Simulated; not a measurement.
# SiSe2 monolayer (2H) under uniaxial strain along a, the zigzag direction, with the width clamped

Aim: how do the optical modes of SiSe2 monolayer (2H) shift and split under this strain?

Calculated with an electronic-structure code; DFT PBE, scalar-relativistic, plane waves, PAW; PAW set soft_1.

### 1. The structure

The cell holds 3 atoms: 1 Si and 2 Se. Its edges and angles: a = 3.450 Å, b = 3.450 Å, c = 30.460 Å, α = 90.0°, β = 90.0°, γ = 120.0°. Vacuum lies along c. The height across the vacuum is the one that the program set for its solve, not the one typed.

### 2. A rough relaxation first

A rough relaxation comes first, because large forces or stress need no tight tolerances yet. The program lengthens the typed cell of 20.0 Å along the normal to 30.5 Å, as its cut-off of the electrostatics needs, and moves no atom.

input.yaml reads:

```yaml
crystal:
  lattice:
    - [3.45, 0.0, 0.0]
    - [-1.725, 2.98779, 0.0]
    - [0.0, 0.0, 20.0]
  atoms:
    - { symbol: Si, position: [0.333333, 0.666667, 0.5] }
    - { symbol: Se, position: [0.666667, 0.333333, 0.58325] }
    - { symbol: Se, position: [0.666667, 0.333333, 0.41675] }
  periodic: [true, true, false]
kpoints:
  mp_grid: { grid: [6, 6, 1] }
hamiltonian:
  xc: pbe
  pseudopotentials: { kind: paw, paw: { folder: soft_1 } }
scf:
  occupations: { method: gaussian, width: 0.1 }
output:
  forces: true
  stress: true
  eigenvalues: true
relax:
  adjacent_minimum: "off"
  f_tol: 0.05
  max_steps: 80
  cell: { stress_2d_tol: 0.02 }
```

Launch:

```sh
> dft run input.yaml --threads 4 --pin off --max-ram 16384MiB --backend cpu --events-out ev --progress --plain --runs-dir out
```

Numbers of over 12 decimals in the logs are rounded to 6 here.

Log:

```text
[...]
F+E_penalty+E_count = -11573.77078099 eV   max|allowed force component| = 8.073e-5 eV/Å   (the final SCF, on the basis selected at the relaxed cell)
  cell:  # Å, volume = 312.7937 Å³
    - [3.443489, 0, 0.0]
    - [-1.721745, 2.982149, 0.0]
    - [0.0, 0.0, 30.46]
  atoms:
    - { symbol: Si, position: [0.333333, 0.666667, 0.328299] }
    - { symbol: Se, position: [0.666667, 0.333333, 0.380410] }
    - { symbol: Se, position: [0.666667, 0.333333, 0.276189] }
[key lines of the parts left out:]
SCF converged after 6 iterations
Free energy (F): -11573.770781 eV
Fermi energy:    -5.167100 eV
P = ½ c Tr σ = 0.0018 N/m
```

Wall time 10 s (4 threads of Arm Neoverse V1, shared host); peak memory 0.56 GiB.

Relaxation path:

| step | energy less that of the first step (eV) | largest force component (eV/Å) | volume (Å³) |
| --- | --- | --- | --- |
| 1 | 0.0000 | 1.0818 | 313.98 |
| 2 | 0.1773 | 2.1629 | 323.62 |
| 3 | -0.0878 | 0.2206 | 315.43 |
| 4 | -0.0918 | 0.0389 | 314.06 |
| 5 | -0.0922 | 0.0063 | 313.17 |
| 6 | -0.0922 | 0.0001 | 312.79 |
| 7* | -0.0922 | 0.0001 | 312.79 |

Relaxation steps marked * repeat the geometry before them on a plane-wave basis chosen anew for their cell, so energy and pressure can jump there. Relaxation step 2 was tried and not accepted.

The run keeps the 12 symmetry operations that it works with, so distortions that break them were not tested.

| cell as run | before | after | change |
| --- | --- | --- | --- |
| a (Å) | 3.450 | 3.443 | -0.2 % |
| b (Å) | 3.450 | 3.443 | -0.2 % |

The atoms that moved most (Å, along periodic axes as changes of fractional coordinates times the final cell, across vacuum about the mean position):

| atom | dx | dy | dz | length |
| --- | --- | --- | --- | --- |
| Se3 | 0.000 | 0.000 | 0.078 | 0.078 |
| Se2 | 0.000 | 0.000 | -0.078 | 0.078 |

Final coordinates:

```cif
data_structure
_symmetry_space_group_name_H-M 'P 1'
_symmetry_Int_Tables_number 1
_cell_length_a 3.4435
_cell_length_b 3.4435
_cell_length_c 30.4600
_cell_angle_alpha 90.000
_cell_angle_beta 90.000
_cell_angle_gamma 120.000
_cell_volume 312.79
loop_
_atom_site_label
_atom_site_type_symbol
_atom_site_fract_x
_atom_site_fract_y
_atom_site_fract_z
_atom_site_occupancy
Si1 Si 0.33333 0.66667 0.32830 1
Se2 Se 0.66667 0.33333 0.38041 1
Se3 Se 0.66667 0.33333 0.27619 1
```

Numbers from this step:

```yaml
gap_on_the_k_mesh: 0 eV
area_per_atom: 3.423 Å²
```

The relaxation ends with a largest force component of 8.1e-5 eV/Å.

### 3. Relaxation

The cell and atoms are relaxed, since residual forces and stress would shift the frequencies.

input.yaml reads:

```yaml
crystal:
  lattice:
    - [3.4434891696, 0.0, 0.0]
    - [-1.7217445848, 2.9821490985, 0.0]
    - [0.0, 0.0, 30.46]
  atoms:
    - { symbol: Si, position: [0.3333333333, 0.6666666667, 0.3282994091] }
    - { symbol: Se, position: [0.6666666667, 0.3333333333, 0.3804096425] }
    - { symbol: Se, position: [0.6666666667, 0.3333333333, 0.2761891757] }
  periodic: [true, true, false]
kpoints:
  mp_grid: { grid: [15, 15, 1] }
hamiltonian:
  xc: pbe
  pseudopotentials: { kind: paw, paw: { folder: soft_1 } }
scf:
  occupations: { method: gaussian, width: 0.1 }
output:
  forces: true
  stress: true
  eigenvalues: true
  write_density: true
  write_potential: true
  elf: true
  volumetric_format: npy
relax:
  adjacent_minimum: "off"
  f_tol: 0.005
  max_steps: 80
  cell: { stress_2d_tol: 0.02 }
```

Log:

```text
[...]
Crystal: 3 atoms, lattice volume = 312.794 Å³
Basis set: ecut = 420 eV, 6065 PW (Γ), exchange–correlation on 48×48×432 points (8 copies of the dense FFT grid, shifted against one another)
Bands: 22, of which v1, the nominal top of the filled ones, is band 18 counted from 1 (17 counted from 0)
Symmetry: 12 space group operations
[...]
k-points: 27 of 225 (time reversal used)
[...]
SCF iter   7: F=-11573.769770 eV  HF=-11573.769769 eV  |F-HF|=1.59e-7  |Δ(HF+E_count)|=   6.40e-7  Δρ=4.61e-6  dr2=9.56e-8  ethr=2.78e-10  ⟨swp⟩=17.8  Hψ=6732  notcnv=0
SCF 1 converged in 7 iterations: F = -11573.769770 eV  dr2 = 9.56e-8
[...]
relax step   1: F+E_penalty+E_count = -11573.76976953 eV  Δ(F+E_penalty+E_count) = +0.000e0 eV  max|allowed force component| = 7.395e-2 eV/Å  Δτ_max = 0.0000 Å  P = -0.210 N/m  Ω = 312.794 Å³  fix = [c, alpha, beta]  reactions: c +0.000 N/m  (7 SCF iters, dr2 threshold 1.00e-7 eV, accepted)
Crystal: 3 atoms, lattice volume = 309.944 Å³
Basis set: ecut = 420 eV, 6041 PW (Γ), exchange–correlation on 48×48×432 points (8 copies of the dense FFT grid, shifted against one another)
[...]
SCF iter   5: F=-11573.768007 eV  HF=-11573.768007 eV  |F-HF|=6.03e-8  |Δ(HF+E_count)|=   4.52e-7  Δρ=2.91e-6  dr2=2.27e-8  ethr=8.33e-10  ⟨swp⟩=18.6  Hψ=6400  notcnv=0
SCF 2 converged in 5 iterations: F = -11573.768007 eV  dr2 = 2.27e-8
  Residual-converged pass: ⟨swp⟩=1.1  Hψ=705  notcnv=0  max |occ|·‖R‖ = 7.0e-9 eV (tolerance 1.0e-8 eV)  dr2=2.27e-8  dr2_onsite=1.39e-8  max |Δocc| = 4.8e-12
[...]
relax step   2: F+E_penalty+E_count = -11573.76800728 eV  Δ(F+E_penalty+E_count) = +1.762e-3 eV  max|allowed force component| = 1.667e-1 eV/Å  Δτ_max = 0.0194 Å  P = +0.158 N/m  Ω = 309.944 Å³  energy of the carried Pulay correction = +3.617e-5 eV  fix = [c, alpha, beta]  (5 SCF iters, dr2 threshold 3.00e-7 eV, rejected (line search))
Crystal: 3 atoms, lattice volume = 311.620 Å³
[...]
SCF iter   8: F=-11573.770497 eV  HF=-11573.770497 eV  |F-HF|=5.46e-11  |Δ(HF+E_count)|=  7.44e-10  Δρ=2.87e-8  dr2=2.10e-12  ethr=1.00e-12  ⟨swp⟩=12.4  Hψ=4752  notcnv=0
SCF 3 converged in 8 iterations: F = -11573.770497 eV  dr2 = 2.10e-12
relax step   3: F+E_penalty+E_count = -11573.77049668 eV  Δ(F+E_penalty+E_count) = -7.272e-4 eV  max|allowed force component| = 1.195e-2 eV/Å  Δτ_max = 0.0067 Å  P = -0.043 N/m  Ω = 311.620 Å³  energy of the carried Pulay correction = +1.485e-5 eV  fix = [c, alpha, beta]  reactions: c -0.000 N/m  (8 SCF iters, accepted)
[...]
relax step   4: F+E_penalty+E_count = -11573.77051712 eV  Δ(F+E_penalty+E_count) = -2.044e-5 eV  max|allowed force component| = 9.215e-5 eV/Å  Δτ_max = 0.0007 Å  P = +0.001 N/m  Ω = 311.411 Å³  energy of the carried Pulay correction = +1.750e-5 eV  fix = [c, alpha, beta]  reactions: c +0.000 N/m  (4 SCF iters, dr2 threshold 8.92e-9 eV, accepted)
[...]
SCF iter   6: F=-11573.770500 eV  HF=-11573.770500 eV  |F-HF|=6.37e-11  |Δ(HF+E_count)|=  5.46e-12  Δρ=9.73e-9  dr2=2.11e-13  ethr=1.00e-12  ⟨swp⟩=7.1  Hψ=2745  notcnv=0
SCF 5 converged in 6 iterations: F = -11573.770500 eV  dr2 = 2.11e-13
relax step   5: F+E_penalty+E_count = -11573.77049971 eV  Δ(F+E_penalty+E_count) = +1.741e-5 eV  max|allowed force component| = 1.129e-4 eV/Å  Δτ_max = 0.0000 Å  P = +0.001 N/m  Ω = 311.411 Å³  fix = [c, alpha, beta]  reactions: c +0.000 N/m  stress off target by 1.29e-3 N/m on what of the cell is left free  SCF on the basis re-selected at this cell (its energy is not comparable with the rows above)  (6 SCF iters)
[...]
SCF converged after 6 iterations
Free energy (F): -11573.770500 eV
[...]
Internal energy: -11573.763601 eV  (E = F + TS)
E sigma→0 (E₀):  -11573.767050 eV
Entropy (-TS):   -0.006899 eV (-2.300 meV/atom)
Fermi energy:    -5.218407 eV
[...]
--- Forces (eV/Å), atoms counted from 1 ---
  atom   1  Si     0.00000000    -0.00000000     0.00000000
  atom   2  Se    -0.00000000     0.00000000     0.00011289
  atom   3  Se     0.00000000     0.00000000    -0.00011289
  max |Σ_I F_I| component: 1.85e-17 eV/Å
--- 2D stress c σ (N/m, compression-positive) ---
        0.001293      -0.000000       0.000000
        0.000000       0.001293       0.000000
        0.000000       0.000000       0.000000
  P = ½ c Tr σ = 0.0013 N/m
--- Band table (eV; the first three rows and the last of 27) ---
  k-point 0: bands = [... 14 lower, -6.1862, -6.1862, -4.8013, -4.8013, -4.0610, -1.7269, -1.7269, -1.1108]
  k-point 1: bands = [... 14 lower, -6.8095, -6.3163, -5.2269, -4.8799, -3.6563, -1.8711 (-1.8711°), -1.5624, -0.8478]
  k-point 2: bands = [... 14 lower, -7.6544, -6.6385, -6.1269, -5.0889, -3.3640, -2.0104, -1.1714, -0.4239]
  k-point 26: bands = [... 14 lower, -10.0885, -9.3627, -8.6978, -5.7183, -4.5541, -3.2332, 0.0607, 1.0179]
  ° read free of the cell's end (the report's vacuum.weakly_bound_levels)
--- Relaxed structure (4 steps of the walk, 3 accepted, 1 SCFs on fresh bases) ---
[...]
cell:  # Å, volume = 311.4114 Å³
    - [3.435872, -8.456435971432956e-19, 0]
    - [-1.717936, 2.975553, 0]
    - [0, 0, 30.46]
  atoms:
    - { symbol: Si, position: [0.333333, 0.666667, 0.3282994091] }
    - { symbol: Se, position: [0.666667, 0.333333, 0.380604] }
    - { symbol: Se, position: [0.666667, 0.333333, 0.275995] }
```

Elapsed: 27 s, on 4 threads; peak memory 0.65 GiB.

Relaxation path:

| step | energy less that of the first step (eV) | largest force component (eV/Å) | volume (Å³) |
| --- | --- | --- | --- |
| 1 | 0.0000 | 0.0740 | 312.79 |
| 2 | 0.0018 | 0.1667 | 309.94 |
| 3 | -0.0007 | 0.0119 | 311.62 |
| 4 | -0.0007 | 0.0001 | 311.41 |
| 5* | -0.0007 | 0.0001 | 311.41 |

Relaxation steps marked * repeat the geometry before them on a plane-wave basis chosen anew for their cell, so energy and pressure can jump there. Relaxation step 2 was tried and not accepted.

The run keeps the 12 symmetry operations that it works with, so distortions that break them were not tested.

| cell as run | before | after | change |
| --- | --- | --- | --- |
| a (Å) | 3.443 | 3.436 | -0.2 % |
| b (Å) | 3.443 | 3.436 | -0.2 % |

The relaxed structure:

```
Si Se
1.0
     3.43587    0.00000    0.00000
    -1.71794    2.97555    0.00000
     0.00000    0.00000   30.46000
Si Se
1 2
Direct
  0.33333 0.66667 0.32830
  0.66667 0.33333 0.38060
  0.66667 0.33333 0.27599
```

This step gave:

```
area per atom : 3.408 Å²
```

Electrostatic potential energy in the ac plane at fractional y = 0.333, with atoms of Se within 0.2 Å of it. With pseudopotentials it is smooth inside the atoms' cores, unlike the true potential.

Values in eV, 24 rows by 14 columns, each cell a mean:
```
  0   0   0   0   0   0   0   0   0   0   0   0   0   0
  0   0   0   0   0   0   0   0   0   0   0   0   0   0
  0   0   0   0   0   0   0   0   0   0   0   0   0   0
  0   0   0   0   0   0   0   0   0   0   0   0   0   0
  0   0   0   0   0   0   0   0   0   0   0   0   0   0
  0   0   0   0   0   0   0   0   0   0   0   0   0   0
  0   0   0   0   0   0   0   0   0   0   0   0   0   0
  0   0   0   0   0   0   0   0   0   0   0   0   0   0
  0   0   0   0   0   0   0   0   0   0   0   0   0   0
  0   0   0   0   0   0   0   0   0   0   0   0   0   0
  0   0   0   0   0   0   0   0   0   0   0   0   0   0
  0   0   0   0   0   0   0   0   0   0   0   0   0   0
  0   0   0   0   0   0   0   0   0   0   0   0   0   0
 -1   0   0   0  -1  -1  -1  -2  -2  -2  -2  -2  -1  -1
 -5  -3  -2  -2  -4  -9 -15 -16 -10  -8  -9 -14 -17 -12
 -7  -7  -8  -8  -7  -8 -10 -12 -12 -11 -11 -12 -11  -9
 -7  -8  -9  -8  -7  -7  -9 -11 -11 -11 -11 -11 -10  -8
 -5  -3  -2  -3  -4 -10 -16 -17 -10  -7  -8 -14 -18 -13
 -1  -1   0   0  -1  -1  -1  -2  -3  -4  -3  -3  -2  -1
  0   0   0   0   0   0   0   0   0   0   0   0   0   0
  0   0   0   0   0   0   0   0   0   0   0   0   0   0
  0   0   0   0   0   0   0   0   0   0   0   0   0   0
  0   0   0   0   0   0   0   0   0   0   0   0   0   0
  0   0   0   0   0   0   0   0   0   0   0   0   0   0
```
Columns run along a (3.4 Å; values clipped at the 3rd and 97th percentile), rows up along c (30.5 Å). Atoms in or near the plane, at fractional coordinates: Se at (0.67, 0.38), Se at (0.67, 0.28).

ELF in the ac plane at fractional y = 0.333, with atoms of Se within 0.2 Å of it. It is the smooth field of the valence electrons, not physical close to the nuclei.

Ten even steps from '_' (0.00) to '@' (0.78), each cell a mean:
```
____________________________
____________________________
____________________________
____________________________
____________________________
____________________________
____________________________
____________________________
____________________________
____________________________
____________________________
____________________________
________________......______
::______..==**%%%%@@@@%%##++
##--..::++%%@@@@##****%%@@@@
##++++++**######**++++**####
##**++++**####**++++++****##
##--..::**@@@@%%**++++%%@@@@
--______::==##%%@@@@@@@@%%**
______________..........____
____________________________
____________________________
____________________________
____________________________
```
Columns run along a (3.4 Å), rows up along c (30.5 Å). Atoms in or near the plane, at fractional coordinates: Se at (0.67, 0.38), Se at (0.67, 0.28).

Valence density in the ac plane at fractional y = 0.333, with atoms of Se within 0.2 Å of it. It is the smooth field of the valence electrons, not physical close to the nuclei.

Ten steps, logarithmic in the rise over the least value, from '_' (0 e/Å³) to '@' (23 e/Å³), each cell a mean:
```
____________________________
____________________________
____________________________
____________________________
____________________________
____________________________
____________________________
____________________________
____________________________
____________________________
____________________________
____________________________
____________________________
____________________________
..______....::++%%@@@@**--::
............::--==++++--::::
............::::--====--::::
....____..::::++%%@@@@**--::
________________........____
____________________________
____________________________
____________________________
____________________________
____________________________
```
Columns run along a (3.4 Å), rows up along c (30.5 Å). Atoms in or near the plane, at fractional coordinates: Se at (0.67, 0.38), Se at (0.67, 0.28).

### 4. Tight relaxation

Phonons need small forces and stress, so the relaxation is finished with tight tolerances on 15×15×1 k points.

input.yaml reads:

```yaml
crystal:
  lattice:
    - [3.4358722892, 0.0, 0.0]
    - [-1.7179361446, 2.9755526866, 0.0]
    - [0.0, 0.0, 30.46]
  atoms:
    - { symbol: Si, position: [0.3333333333, 0.6666666667, 0.3282994091] }
    - { symbol: Se, position: [0.6666666667, 0.3333333333, 0.3806042055] }
    - { symbol: Se, position: [0.6666666667, 0.3333333333, 0.2759946127] }
  periodic: [true, true, false]
kpoints:
  mp_grid: { grid: [15, 15, 1] }
hamiltonian:
  xc: pbe
  pseudopotentials: { kind: paw, paw: { folder: soft_1 } }
scf:
  occupations: { method: methfessel_paxton, width: 0.2 }
output:
  forces: true
  stress: true
  eigenvalues: true
relax:
  adjacent_minimum: "off"
  f_tol: 0.001
  max_steps: 60
  cell: { stress_2d_tol: 0.002 }
```

Log:

```text
[...]
Crystal: 3 atoms, lattice volume = 311.411 Å³
Basis set: ecut = 420 eV, 6065 PW (Γ), exchange–correlation on 48×48×432 points (8 copies of the dense FFT grid, shifted against one another)
Bands: 22, of which v1, the nominal top of the filled ones, is band 18 counted from 1 (17 counted from 0)
Symmetry: 12 space group operations
[...]
° read free of the cell's end (the report's vacuum.weakly_bound_levels)
--- Relaxed structure (3 steps of the walk, 2 accepted, 1 SCFs on fresh bases) ---
[...]
cell:  # Å, volume = 311.4189 Å³
    - [3.435914, 0.0, 0.0]
    - [-1.717957, 2.975589, 0.0]
    - [0.0, 0.0, 30.46]
  atoms:
    - { symbol: Si, position: [0.333333, 0.666667, 0.328299] }
    - { symbol: Se, position: [0.666667, 0.333333, 0.380602] }
    - { symbol: Se, position: [0.666667, 0.333333, 0.275997] }
[key lines of the parts left out:]
SCF converged after 9 iterations
Free energy (F): -11573.767658 eV
Fermi energy:    -5.212870 eV
P = ½ c Tr σ = -0.0001 N/m
```

It took 21 s on 4 threads; peak memory 0.65 GiB.

Little changed from the start: no atom moved by 0.005 Å and no cell edge by 0.1 %.

The largest force component left is 0.0065 meV/Å, within the tolerances set.

[end of part 1 of 2]

[Logs are printed without paths, hosts, clocks, repeated set-up lines and the standing remarks that a program may print on its own settings, such as how far it seeks lower states.]

[Hosts, paths, dates, database ids (printed as entryN), source tags and the programs' standing remarks are cut or masked in the printed files.]
